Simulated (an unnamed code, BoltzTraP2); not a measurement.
**Band extrema and thermoelectric coefficients of HfO2 (invented, started as CdI2)**

Aim: where do the bands of HfO2 (invented, started as CdI2) have their extrema, how heavy are electrons and holes, and what Seebeck coefficient follows?

Main program and level: unnamed code; DFT PBEsol, scalar-relativistic, plane waves, PAW.

Most raw output is cut from this account.

## Step 1: The starting structure

Symmetry: P-3m1, No. 164, trigonal system. The conventional cell has a = 2.984 Å, b = 2.984 Å, c = 5.336 Å, α = 90.00°, β = 90.00°, γ = 120.00°. Nearest to Hf lie 6 O at 2.11 Å. Nearest to O lie 3 Hf at 2.11 Å. Farther neighbours and most contacts between anions are not listed.

## Step 2: A first look on a coarse mesh

A cheap first run: it tells metal from semiconductor and sets the mesh and the occupations of what follows.

Contents of input.yaml:

```yaml
crystal:
  lattice:
    - [2.983991, 0.0, 0.0]
    - [-1.491995, 2.584212, 0.0]
    - [0.0, 0.0, 5.33642]
  atoms:
    - { symbol: Hf, position: [0.0, 0.0, 0.0] }
    - { symbol: O, position: [0.333333, 0.666667, 0.228282] }
    - { symbol: O, position: [0.666667, 0.333333, 0.771718] }
kpoints:
  mp_grid: { grid: [9, 9, 4] }
hamiltonian:
  xc: pbesol
scf:
  occupations: { method: gaussian, width: 0.1 }
output:
  forces: true
  stress: true
  eigenvalues: true
```

Started as:

```sh
$ dft run input.yaml --threads 2 --pin off --max-ram 5120MiB --backend cpu --events-out ev --progress --plain --runs-dir out
```

The job ended after 1.3 s (2 threads of Arm Neoverse V1, shared host; peak memory 0.32 GiB).

A gap read on the k-mesh alone can miss the band edges.

Numbers from this step:

| Property | Result |
| --- | --- |
| free energy | -16723.3734 eV |
| pressure | 6.341 GPa |
| energy per atom | -5574.4578 eV |
| volume per atom | 13.72 Å³ |
| VBM k | 0, 0, 0 |
| CBM k | 0, 0.4444, -0.5 |
| gap on the ground-state mesh | 3.113 eV |
| direct gap on the ground-state mesh | 3.543 eV |

Force by atom:

| atom | x (eV/Å) | y (eV/Å) | z (eV/Å) | size |
| --- | --- | --- | --- | --- |
| Hf1 | 0.00 | 0.00 | 0.00 | 0.00 |
| O2 | 0.00 | 0.00 | -2.74 | 2.74 |
| O3 | 0.00 | 0.00 | 2.74 | 2.74 |

The cell starts compressed (6.3 GPa), and the mesh shows a gap of 3.11 eV.

## Step 3: Rough relaxation

The start is far from rest, so a rough relaxation on the coarse mesh comes first.

input.yaml, as its differences from that of step 2:

```diff
@@ -19 +19,6 @@
   eigenvalues: true
+relax:
+  adjacent_minimum: "off"
+  f_tol: 0.05
+  max_steps: 80
+  cell: { stress_tol: 0.5 }
```

Run time: 10 s. Hardware: 2 threads; peak memory 0.35 GiB; 19 s of CPU time.

Relaxation path:

| step | energy less that of the first step (eV) | largest force component (eV/Å) | pressure (GPa) | volume (Å³) |
| --- | --- | --- | --- | --- |
| 1 | 0.0000 | 2.7358 | 6.34 | 41.15 |
| 2 | -0.9369 | 0.8109 | 2.50 | 44.11 |
| 3 | -1.0328 | 0.1481 | -0.33 | 46.22 |
| 4 | -1.0362 | 0.0117 | -0.09 | 46.04 |
| 5* | -1.0864 | 0.0015 | 1.39 | 46.04 |
| 6 | -1.0878 | 0.0279 | -0.25 | 46.39 |
| 7* | -1.0894 | 0.0276 | -0.23 | 46.39 |

Relaxation steps marked * repeat the geometry before them on a plane-wave basis chosen anew for their cell, so energy and pressure can jump there.

The run keeps the 12 symmetry operations that it works with, so distortions that break them were not tested.

| conventional cell, symmetrised | before | after | change |
| --- | --- | --- | --- |
| a (Å) | 2.984 | 3.220 | +7.9 % |
| b (Å) | 2.984 | 3.220 | +7.9 % |
| c (Å) | 5.336 | 5.166 | -3.2 % |
| volume (Å³/atom) | 13.72 | 15.46 | +12.7 % |

The atoms that moved most (Å, as changes of fractional coordinates times the final cell):

| atom | dx | dy | dz | length |
| --- | --- | --- | --- | --- |
| O3 | 0.000 | 0.000 | 0.213 | 0.213 |
| O2 | 0.000 | 0.000 | -0.213 | 0.213 |

The relaxed structure:

```xyz
3
Lattice="3.2203 0.0000 0.0000 -1.6101 2.7888 0.0000 0.0000 0.0000 5.1658" Properties=species:S:1:pos:R:3 pbc="T T T"
Hf    0.0000    0.0000    0.0000
O     0.0000    1.8592    0.9660
O     1.6101    0.9296    4.1998
```

This step gave:

| Quantity | Value |
| --- | --- |
| free energy | -16724.4627 eV |
| pressure | -0.2310 GPa |
| energy per atom | -5574.8209 eV |
| volume per atom | 15.46 Å³ |
| VBM k | 0.1111, 0.1111, 0 |
| CBM k | 0, 0.4444, 0 |
| gap on the ground-state mesh | 4.770 eV |
| direct gap on the ground-state mesh | 5.019 eV |

The relaxation ends with a largest force component of 0.028 eV/Å and a pressure of -0.23 GPa.

## Step 4: Relaxation

Band edges move by tens of meV for each per cent of volume, so cell and ions are relaxed before anything is read from the bands.

Contents of input.yaml:

```yaml
crystal:
  lattice:
    - [3.2202672427, -3.115e-07, 0.0]
    - [-1.6101333515, 2.7888333949, 0.0]
    - [0.0, 0.0, 5.1657965076]
  atoms:
    - { symbol: Hf, position: [0.0, 0.0, 0.0] }
    - { symbol: O, position: [0.3333333333, 0.6666666667, 0.186995468] }
    - { symbol: O, position: [0.6666666667, 0.3333333333, 0.813004532] }
kpoints:
  mp_grid: { grid: [9, 9, 6] }
hamiltonian:
  xc: pbesol
scf:
  occupations: { method: gaussian, width: 0.02 }
output:
  forces: true
  stress: true
  eigenvalues: true
relax:
  adjacent_minimum: "off"
  f_tol: 0.005
  max_steps: 80
  cell: { stress_tol: 0.05 }
```

Elapsed: 8 s, on 2 threads; peak memory 0.37 GiB.

Relaxation path:

| step | energy less that of the first step (eV) | largest force component (eV/Å) | pressure (GPa) | volume (Å³) |
| --- | --- | --- | --- | --- |
| 1 | 0.0000 | 0.0278 | -0.23 | 46.39 |
| 2 | 0.0000 | 0.0059 | 0.04 | 46.41 |
| 3 | 0.0001 | 0.0004 | 0.02 | 46.43 |
| 4* | 0.0000 | 0.0004 | 0.03 | 46.43 |

Relaxation steps marked * repeat the geometry before them on a plane-wave basis chosen anew for their cell, so energy and pressure can jump there.

Forces are held to the 12 operations that the run works with; a distortion that breaks them can't arise in this run.

| conventional cell, symmetrised | before | after | change |
| --- | --- | --- | --- |
| a (Å) | 3.220 | 3.219 | -0.0 % |
| b (Å) | 3.220 | 3.219 | -0.0 % |
| c (Å) | 5.166 | 5.174 | +0.2 % |
| volume (Å³/atom) | 15.46 | 15.48 | +0.1 % |

Final coordinates:

```xyz
3
Lattice="3.2190 0.0000 0.0000 -1.6095 2.7878 0.0000 0.0000 0.0000 5.1737" Properties=species:S:1:pos:R:3 pbc="T T T"
Hf    0.0000    0.0000    0.0000
O     0.0000    1.8585    0.9650
O     1.6095    0.9293    4.2087
```

Numbers from this step:

```
pressure                            : 0.02891 GPa
volume per atom                     : 15.48 Å³
VBM k                               : 0.1111, 0.2222, 0.1667
gap on the ground-state mesh        : 4.776 eV
direct gap on the ground-state mesh : 5.021 eV
```

## Step 5: Tighter thresholds

The runs that follow take small differences, which need a base closer to rest than an ordinary relaxation gives.

input.yaml, the sections that differ from step 4:

```yaml
crystal:
  lattice:
    - [3.2190296245, -3.114e-07, 0.0]
    - [-1.6095145426, 2.7877615861, 0.0]
    - [0.0, 0.0, 5.1737169436]
  atoms:
    - { symbol: Hf, position: [0.0, 0.0, 0.0] }
    - { symbol: O, position: [0.3333333333, 0.6666666667, 0.1865179519] }
    - { symbol: O, position: [0.6666666667, 0.3333333333, 0.8134820481] }
scf:
  occupations: { method: fixed }
relax:
  adjacent_minimum: "off"
  f_tol: 0.001
  max_steps: 60
  cell: { stress_tol: 0.01 }
# kpoints, hamiltonian, output: as in step 4
```

It took 26 s on 2 threads; peak memory 0.37 GiB; 50 s of CPU time.

The steps of the relaxation:

| step | energy less that of the first step (eV) | largest force component (eV/Å) | pressure (GPa) | volume (Å³) |
| --- | --- | --- | --- | --- |
| 1 | 0.0000 | 0.0003 | 0.03 | 46.43 |
| 2 | 0.0002 | 0.0009 | 0.00 | 46.47 |
| 3 | 0.0004 | 0.0015 | -0.01 | 46.54 |
| 4 | 0.0005 | 0.0000 | 0.00 | 46.55 |
| 5* | -0.0001 | 0.0000 | 0.02 | 46.55 |
| 6 | 0.0003 | 0.0002 | 0.01 | 46.64 |
| 7 | 0.0004 | 0.0000 | 0.00 | 46.68 |
| 8* | -0.0001 | 0.0000 | 0.01 | 46.68 |
| 9 | 0.0003 | 0.0001 | 0.00 | 46.77 |
| 10 | 0.0003 | 0.0000 | 0.00 | 46.79 |
| 11* | -0.0002 | 0.0001 | 0.00 | 46.79 |
| 12 | 0.0001 | 0.0001 | 0.00 | 46.87 |
| 13* | -0.0002 | 0.0001 | 0.01 | 46.87 |

Relaxation steps marked * repeat the geometry before them on a plane-wave basis chosen anew for their cell, so energy and pressure can jump there.

The run keeps the 12 symmetry operations that it works with, so distortions that break them were not tested.

| conventional cell, symmetrised | before | after | change |
| --- | --- | --- | --- |
| a (Å) | 3.219 | 3.219 | +0.0 % |
| b (Å) | 3.219 | 3.219 | +0.0 % |
| c (Å) | 5.174 | 5.223 | +0.9 % |
| volume (Å³/atom) | 15.48 | 15.62 | +0.9 % |

Final coordinates:

```cif
data_structure
_symmetry_space_group_name_H-M 'P 1'
_symmetry_Int_Tables_number 1
_cell_length_a 3.2191
_cell_length_b 3.2191
_cell_length_c 5.2225
_cell_angle_alpha 90.000
_cell_angle_beta 90.000
_cell_angle_gamma 120.000
_cell_volume 46.87
loop_
_atom_site_label
_atom_site_type_symbol
_atom_site_fract_x
_atom_site_fract_y
_atom_site_fract_z
_atom_site_occupancy
Hf1 Hf 0.00000 0.00000 0.00000 1
O2 O 0.33333 0.66667 0.18478 1
O3 O 0.66667 0.33333 0.81522 1
```

Numbers from this step:

| Property | Result |
| --- | --- |
| free energy | -16724.4629 eV |
| pressure | 0.006944 GPa |
| energy per atom | -5574.8210 eV |
| volume per atom | 15.62 Å³ |
| gap on the ground-state mesh | 4.785 eV |
| direct gap on the ground-state mesh | 5.030 eV |

The cell grew by 0.9 % in volume. From the first step to the last the energy fell by 0.000 eV, across changes of basis, and the largest move was 0.009 Å (O3 and 1 other atom alike).

## Step 6: Band mesh and path

A mesh of 18×18×10 points at fixed density shows where the extrema lie and feeds the interpolation.

Contents of input.yaml:

```yaml
crystal:
  lattice:
    - [3.2190921715, -3.114e-07, 0.0]
    - [-1.6095458161, 2.7878157533, 0.0]
    - [0.0, 0.0, 5.2225208516]
  atoms:
    - { symbol: Hf, position: [0.0, 0.0, 0.0] }
    - { symbol: O, position: [0.3333333333, 0.6666666667, 0.184783476] }
    - { symbol: O, position: [0.6666666667, 0.3333333333, 0.815216524] }
kpoints:
  mp_grid: { grid: [9, 9, 6] }
  band_path:
    path:
      - [[0.0, 0.0, 0.0], [0.5, 0.0, 0.0], [0.33333333, 0.33333333, 0.0], [0.0, 0.0, 0.0], [0.0, 0.0, 0.5], [0.5, 0.0, 0.5], [0.33333333, 0.33333333, 0.5], [0.0, 0.0, 0.5]]
      - [[0.5, 0.0, 0.5], [0.5, 0.0, 0.0]]
      - [[0.33333333, 0.33333333, 0.5], [0.33333333, 0.33333333, 0.0]]
    npoints: 8
hamiltonian:
  xc: pbesol
scf:
  occupations: { method: gaussian, width: 0.01 }
  n_extra_bands: 9
output:
  eigenvalues: true
  boltztrap: { nscf_kmesh: [18, 18, 10] }
checkpoint:
  read: start.run
  write: ck
  compress: false
  write_wavefunctions: false
  write_every: 100000
```

It took 8.3 s on 2 threads; peak memory 0.43 GiB.

Numbers from this step:

- free energy: -16724.4630 eV

Electronic bands along the path, in eV, zero at the Fermi level of the run; v1 is the highest filled band, c1 the lowest empty one:

| point | v4 | v3 | v2 | v1 | c1 | c2 | c3 | c4 |
| --- | --- | --- | --- | --- | --- | --- | --- | --- |
| Γ | -5.96 | -2.72 | -2.60 | -2.60 | 2.76 | 2.76 | 2.87 | 5.42 |
| halfway | -5.24 | -4.26 | -3.23 | -2.42 | 2.59 | 3.91 | 3.94 | 5.74 |
| M | -4.16 | -3.85 | -3.38 | -2.97 | 2.37 | 3.62 | 4.85 | 7.72 |
| halfway | -4.24 | -3.87 | -3.63 | -2.95 | 2.56 | 3.66 | 4.44 | 7.74 |
| K | -5.32 | -3.61 | -3.61 | -3.01 | 2.48 | 4.02 | 4.02 | 7.76 |
| halfway | -5.29 | -4.13 | -3.65 | -2.37 | 3.17 | 3.21 | 4.30 | 6.03 |
| Γ | -5.96 | -2.72 | -2.60 | -2.60 | 2.76 | 2.76 | 2.87 | 5.42 |
| halfway | -5.78 | -3.03 | -2.61 | -2.61 | 2.75 | 2.75 | 3.25 | 5.50 |
| A | -5.56 | -3.37 | -2.62 | -2.62 | 2.74 | 2.74 | 3.69 | 5.66 |
| halfway | -5.25 | -3.92 | -3.23 | -2.58 | 2.63 | 3.90 | 4.14 | 5.39 |
| L | -4.33 | -3.73 | -3.34 | -2.69 | 2.51 | 3.82 | 4.84 | 7.46 |
| halfway | -4.22 | -3.96 | -3.51 | -2.81 | 2.82 | 3.80 | 4.51 | 7.72 |
| H | -5.34 | -3.51 | -3.51 | -3.12 | 2.88 | 4.10 | 4.10 | 7.99 |
| halfway | -5.20 | -3.77 | -3.69 | -2.45 | 3.12 | 3.40 | 4.39 | 5.62 |
| A | -5.56 | -3.37 | -2.62 | -2.62 | 2.74 | 2.74 | 3.69 | 5.66 |
| jump to L | -4.33 | -3.73 | -3.34 | -2.69 | 2.51 | 3.82 | 4.84 | 7.46 |
| halfway | -4.26 | -3.78 | -3.35 | -2.82 | 2.44 | 3.71 | 4.85 | 7.52 |
| M | -4.16 | -3.85 | -3.38 | -2.97 | 2.37 | 3.62 | 4.85 | 7.72 |
| jump to H | -5.34 | -3.51 | -3.51 | -3.12 | 2.88 | 4.10 | 4.10 | 7.99 |
| halfway | -5.36 | -3.56 | -3.56 | -3.06 | 2.67 | 4.06 | 4.06 | 7.86 |
| K | -5.32 | -3.61 | -3.61 | -3.01 | 2.48 | 4.02 | 4.02 | 7.76 |

On this path the gap is indirect, 4.74 eV, with the valence top between K and Γ and the conduction bottom at M. The least direct gap is 5.01 eV.

## Step 7: Search between mesh points

An extremum need not lie on a mesh point. Small steps around each candidate give slope and curvature, and a Newton step moves towards the true extremum.

input.yaml, the sections that differ from step 6:

```yaml
kpoints:
  mp_grid: { grid: [9, 9, 6] }
output:
  eigenvalues: true
  eigenstates:
    kpoints:
      - [0.111111111, 0.166666667, 0.0]
      - [0.141930444, 0.151257003, 0.0]
      - [0.111111108, 0.193356993, 0.0]
      - [0.111111111, 0.166666667, 0.05]
      - [0.132903668, 0.1746433, 0.0]
      - [0.132903672, 0.136897478, 0.0]
      - [0.13290367, 0.155770389, 0.035355339]
      - [0.13290367, 0.155770389, -0.035355339]
      - [0.111111109, 0.185539578, 0.035355339]
      - [0.111111109, 0.185539578, -0.035355339]
      - [0.080291778, 0.182076331, 0.0]
      - [0.111111114, 0.13997634, 0.0]
      - [0.111111111, 0.166666667, -0.05]
      - [0.089318554, 0.158690033, 0.0]
      - [0.08931855, 0.196435855, 0.0]
      - [0.089318552, 0.177562944, -0.035355339]
      - [0.089318552, 0.177562944, 0.035355339]
      - [0.111111113, 0.147793756, -0.035355339]
      - [0.111111113, 0.147793756, 0.035355339]
# crystal, hamiltonian, scf, checkpoint: as in step 6
```

Wall time 2.1 s (2 threads); peak memory 0.34 GiB.

## Step 8: Locating the extrema

input.yaml, the sections that differ from step 7:

```yaml
output:
  eigenvalues: true
  eigenstates:
    kpoints:
      - [0.151761984, 0.142870478, 0.004096457]
      - [0.162035095, 0.137733923, 0.004096457]
      - [0.151761983, 0.151767253, 0.004096457]
      - [0.151761984, 0.142870478, 0.020763124]
      - [0.159026169, 0.145529356, 0.004096457]
      - [0.159026171, 0.132947415, 0.004096457]
      - [0.15902617, 0.139238385, 0.015881571]
      - [0.15902617, 0.139238385, -0.007688656]
      - [0.151761983, 0.149161448, 0.015881571]
      - [0.151761983, 0.149161448, -0.007688656]
      - [0.141488873, 0.148007032, 0.004096457]
      - [0.151761985, 0.133973702, 0.004096457]
      - [0.151761984, 0.142870478, -0.012570209]
      - [0.144497798, 0.1402116, 0.004096457]
      - [0.144497796, 0.152793541, 0.004096457]
      - [0.144497797, 0.14650257, -0.007688656]
      - [0.144497797, 0.14650257, 0.015881571]
      - [0.151761984, 0.136579507, -0.007688656]
      - [0.151761984, 0.136579507, 0.015881571]
# crystal, kpoints, hamiltonian, scf, checkpoint: as in step 7
```

Wall time 2.1 s (2 threads); peak memory 0.35 GiB; 3.9 s of CPU time.

## Step 9: Effective masses

The curvature is taken from levels at small steps around each extremum, in 13 directions and at two step lengths.

input.yaml, the sections that differ from step 8:

```yaml
output:
  eigenvalues: true
  eigenstates:
    kpoints:
      - [0.0, -0.5, 0.0]
      - [0.004098675, -0.502049337, 0.0]
      - [0.0, -0.496450443, 0.0]
      - [0.0, -0.5, 0.00664952]
      - [0.002898201, -0.498939184, 0.0]
      - [0.002898201, -0.503959016, 0.0]
      - [0.002898201, -0.5014491, 0.004701921]
      - [0.002898201, -0.5014491, -0.004701921]
      [... 151 more points cut here ...]
# crystal, kpoints, hamiltonian, scf, checkpoint: as in step 8
```

Wall time 4.7 s (2 threads); peak memory 0.35 GiB.

Numbers from this step:

| Property | Result |
| --- | --- |
| gap | 4.725 eV |
| least direct gap at the extrema | 5.335 eV |

Principal masses from central differences at 0.008 and 0.03 1/Å; none where several bands meet, where no mass tensor could be fitted or where the gap at the point is too small for a parabola. Band extrema:

| band | point | k1 | k2 | k3 | valleys in the zone | degeneracy | E - E_VBM (eV) | direct gap there (eV) | m1 (m_e) | m2 (m_e) | m3 (m_e) | DOS mass of one valley (m_e) | conductivity mass (m_e) | non-parabolicity (1/eV) |
| --- | --- | --- | --- | --- | --- | --- | --- | --- | --- | --- | --- | --- | --- | --- |
| conduction | M | 0 | -0.5 | 0 | 3 | 1 | 4.725 | 5.335 | 0.998 | 2.12 | 6.46 | 2.39 | 1.84 | - |
| conduction | K | 0.3333 | 0.3333 | 0 | 2 | 1 | 4.839 | 5.491 | 1.44 | 1.44 | 1.59 | 1.49 | 1.48 | - |
| valence | Γ-K 0.44 | 0.1464 | 0.1465 | 1.00e-4 | 6 | 1 | 0 | 5.414 | 1.34 | 2.28 | 4.6 | 2.41 | 2.14 | - |

Cartesian directions of the cell. Directional masses, by row:

| band | point | branch from the edge | offset from the edge (eV) | m along 100 (m_e) | m along 010 (m_e) | m along 001 (m_e) | m along 110 (m_e) | m along 101 (m_e) | m along 011 (m_e) | m along 111 (m_e) |
| --- | --- | --- | --- | --- | --- | --- | --- | --- | --- | --- |
| conduction | M | 1 | 0 | 1 | 2.5 | 4.46 | 1.42 | 1.63 | 5.59 | 2.18 |
| conduction | K | 1 | 0 | 1.44 | 1.44 | 1.59 | 1.44 | 1.51 | 1.51 | 1.48 |
| valence | Γ-K 0.44 | 1 | 0 | 2.02 | 1.51 | 4.21 | 1.39 | 2.28 | 2.37 | 1.72 |

Band alignment, in eV, zero at the valence-band maximum:

|  | energy (eV) |
| --- | --- |
| conduction M | 4.72 |
| conduction K | 4.84 |
| valence Γ-K 0.44 | 0.00 |

The refined gap is 4.725 eV, 61 meV under the value on the ground-state mesh, which misses an extremum. Spin–orbit coupling is left out, and with these heavy atoms it can move the edges and change the masses.

(Part 1 of 2 ends here.)

[Launcher and loader lines and one remark on files are left out of these logs.]

[Logs are printed without paths, hosts, clocks, repeated set-up lines and the standing remarks that a program may print on its own settings, such as how far it seeks lower states.]

[Hosts, paths, dates, database ids (printed as entryN), source tags and the programs' standing remarks are cut or masked in the printed files.]
